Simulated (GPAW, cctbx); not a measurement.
# Reading charge transfer from structure factors

Na2Ir, Fm-3m (no. 225), a = 6.8976 Å, b = 6.8976 Å, c = 6.8976 Å, α = 90.00°, β = 90.00°, γ = 90.00°.

| atom | mult. | x | y | z |
| --- | --- | --- | --- | --- |
| Ir1 | 4 | 0 | 0 | 0 |
| Na1 | 8 | 1/4 | 3/4 | 3/4 |

The cell comes from substitution in a known structure type and wasn't matched to any measured phase.

Absolute values of the static structure factors of the conventional cell from DFT (PBE, GPAW) against free spherical atoms, in electrons:

| hkl | d (Å) | free atoms | crystal |
| --- | --- | --- | --- |
| 111 | 3.982 | 283.98 | 285.34 |
| 020 | 3.449 | 205.22 | 206.22 |
| 022 | 2.439 | 324.80 | 324.93 |
| 131 | 2.080 | 248.07 | 247.97 |
| 222 | 1.991 | 184.34 | 184.33 |
| 040 | 1.724 | 289.58 | 289.44 |
| 133 | 1.582 | 226.44 | 226.40 |
| 042 | 1.542 | 172.28 | 172.06 |
| 242 | 1.408 | 264.52 | 264.50 |
| 333 | 1.327 | 210.66 | 210.61 |

**Question.** Which way does charge move, and which reflections show it best?

Project each element's phase sum on the total phase. At low angle |F| should rise if density moves to atoms that scatter in phase and fall if it moves to atoms that scatter against it.

| hkl | Ir in phase | Na in phase | change (e) | (%) |
| --- | --- | --- | --- | --- |
| 111 | +4.0 | 0.0 | +1.36 | +0.5 |
| 020 | +4.0 | -8.0 | +1.00 | +0.5 |
| 022 | +4.0 | +8.0 | +0.13 | 0.0 |
| 131 | +4.0 | 0.0 | -0.10 | 0.0 |
| 222 | +4.0 | -8.0 | -0.02 | 0.0 |
| 040 | +4.0 | +8.0 | -0.14 | 0.0 |
| 133 | +4.0 | 0.0 | -0.04 | 0.0 |
| 042 | +4.0 | -8.0 | -0.23 | -0.1 |

Low-angle reflections that set elements apart and change by more than 0.05 e: 111, 020 and 131. The real-space density gives Voronoi charges Ir -0.41, Na +0.20 e. The signs that these charges predict hold for 111 and 020 and fail for 131, so the simple rule can't give the direction here. The reflections see the density near the nuclei and the atoms' change of size and shape; Voronoi cells count what crosses the midplanes.

Wall times of the underlying runs (Na2Ir), on shared hosts:

| program | run | level | atoms | k-mesh | cutoff | hardware | wall time |
| --- | --- | --- | --- | --- | --- | --- | --- |
| GPAW | relaxation | PBE | 3 | 5×5×5 | 570 eV | 4 MPI ranks of Intel Xeon Platinum 8488C (Sapphire Rapids) | 20 s |
| GPAW | SCF and density | PBE | 3 | 6×6×6 | 450 eV | 4 MPI ranks of Intel Xeon Platinum 8488C (Sapphire Rapids) | 7.5 s |
| cctbx | structure factors | – | – | – | – | 1 thread of Intel Xeon Platinum 8488C (Sapphire Rapids) | 0.26 s |

Each time is that of one step. Some steps read the files of earlier runs, which need not all be listed here.
